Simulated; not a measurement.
Entries from a set of simulations; values are calculated unless marked as measured.

LaIn2Si2, from a guessed structure to a relaxed one. The structure is tetragonal, space group I4/mmm (No. 139). Conventional cell: a = 4.385 Å, b = 4.385 Å, c = 12.419 Å, α = 90.00°, β = 90.00°, γ = 90.00°. Nearest to La lie 8 Si at 3.30 Å. In has 4 Si at 2.94 Å and 4 In at 3.10 Å nearest. Si has 1 Si at 2.29 Å and 4 In at 2.94 Å and 4 La at 3.30 Å nearest. Farther neighbours are not listed. The calculation used DFT, PBE, plane-wave PAW, files of the set soft_1, scalar-relativistic, no spin, cell and ions relaxed at zero pressure; PAW set soft_1 (and 1 further level or step), with cutoff 420 eV, 8×8×8 k-mesh, Fermi-Dirac occupations, smearing width 0.05 eV, PAW set soft 1 in one of its runs. The space group, relaxed is I4/mmm. The conventional cell is a = 4.385, b = 4.385, c = 12.419 Å; α = 90.0°, β = 90.0°, γ = 90.0°. The volume per atom is 23.88 Å³ (guess 22.23). It took 2 runs, 32 s in all on 4 threads of Arm Neoverse V2, shared host (the runs of this entry). LaIn2Si2 relaxes to I4/mmm with a = 4.385, b = 4.385 and c = 12.419 Å. The guessed volume was 7 % too small. Bands cross the Fermi level, so it is a metal or semimetal at this level. The electron count is odd, which forces that without spin polarisation or a larger cell. Spin-orbit coupling is left out, which can matter for elements this heavy.

[Hosts, paths, dates, database ids (printed as entryN), source tags and the programs' standing remarks are cut or masked in the printed files.]
